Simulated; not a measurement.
## Lattice dynamics of BN (model cell, started as rocksalt type)

Aim: the phonons of BN (model cell, started as rocksalt type) at a cell relaxed beforehand at this level. After the zone centre comes a 6×6×6 q mesh on a 12×12×12 k mesh.

Main program and level: unnamed code; DFT PBEsol, scalar-relativistic, plane waves, PAW; PAW set soft_1.

The structure was built from a prototype and need not be the compound's stable phase.

## Step 1: The structure

Symmetry: Fm-3m, No. 225, cubic system. The conventional cell has a = 3.482 Å, b = 3.482 Å, c = 3.482 Å, α = 90.00°, β = 90.00°, γ = 90.00°. B has 6 N at 1.74 Å nearest. Nearest to N lie 6 B at 1.74 Å. Farther neighbours and most contacts between anions are not listed.

## Step 2: Linear response at the zone centre

The cell comes from relaxations at this level that are not shown. The zone centre comes first: it holds the modes that light can see, as far as symmetry allows. The response to a homogeneous field gives the Born charges and the dielectric tensor, and its change with displacement the Raman tensors.

The input, input.yaml:

```yaml
crystal:
  lattice:
    - [0.0, 1.7411762025, 1.7411762025]
    - [1.7411762025, 0.0, 1.7411762025]
    - [1.7411762025, 1.7411762025, 0.0]
  atoms:
    - { symbol: B, position: [0.0, 0.0, 0.0] }
    - { symbol: "N", position: [0.5, 0.5, 0.5] }
kpoints:
  mp_grid: { grid: [12, 12, 12] }
hamiltonian:
  xc: pbesol
  pseudopotentials: { kind: paw, paw: { folder: soft_1 }, xc_functional: pbe }
scf:
  occupations: { method: fixed }
output:
  eigenvalues: true
phonons:
  method: dfpt
  dielectric: true
  rigid_motions: translations
  raman: true
```

Run with:

```console
$ dft run input.yaml --threads 4 --pin off --max-ram 10240MiB --backend cpu --events-out ev --progress --plain --runs-dir out
```

Planned after this: phonons on a q mesh; another isotope, element B, natural mass 10.81 amu; isotope substitution, element N, natural mass 14.007 amu. Settings of the main run: cutoff 420 eV, 12×12×12 k-mesh, 6×6×6 q-mesh, fixed occupations, PAW set soft 1.

Q: Predict the highest optical mode at the zone centre, top of the zone-centre spectrum with the field and lowest optical zone-centre mode.

Modes are clearly imaginary (beyond 10i cm⁻¹) at 16 of the 16 irreducible wavevectors, most at Γ (685.6i cm⁻¹), so this structure is not a minimum of the energy. Without the field, the optical modes at Γ form one degenerate level at -686 cm⁻¹ (negative means imaginary). With the macroscopic field of the longitudinal modes the top of the zone-centre spectrum lies at 920 cm⁻¹, against -686 cm⁻¹ without it.

| Quantity | Value |
| --- | --- |
| volume per atom | 5.28 Å³ |
| gap on the k-mesh | 1.28 eV |
| highest optical mode at the zone centre (no LO-TO term) | -686 cm⁻¹ |
| top of the zone-centre spectrum with the field | 920 cm⁻¹ |
| lowest optical zone-centre mode | -686 cm⁻¹ |
| mean high-frequency dielectric constant | 8.57 |
| largest Born charge (third of the trace) | 3.84 e |
| lowest mode on the q mesh (acoustic modes at Γ apart) | -686 cm⁻¹ |
| highest frequency on the path or at a solved wavevector | 1093 cm⁻¹ |
| imaginary modes on the 6×6×6 q mesh | yes |

The PAW files were made for PBE and serve the other functionals too. The starting cell was built on a prototype and not taken from a measurement, so the phase need not exist. These are harmonic frequencies at zero temperature: anharmonic shifts, linewidths and thermal expansion are left out.

Measured cost of this study's runs, whether or not they are used above (PBEsol, BN, 2 atoms, k-mesh 12×12×12, cutoff 420 eV), all on 4 threads of Intel Xeon Platinum 8375C at 2.90GHz (Ice Lake), shared host:

| run | q-mesh | wall time |
| --- | --- | --- |
| DFPT phonons and Raman tensors | – | 58 s |
| DFPT phonons | 6×6×6 | 78 s |

[Logs are printed without paths, hosts, clocks, repeated set-up lines and the standing remarks that a program may print on its own settings, such as how far it seeks lower states.]

[Hosts, paths, dates, database ids (printed as entryN), source tags and the programs' standing remarks are cut or masked in the printed files.]
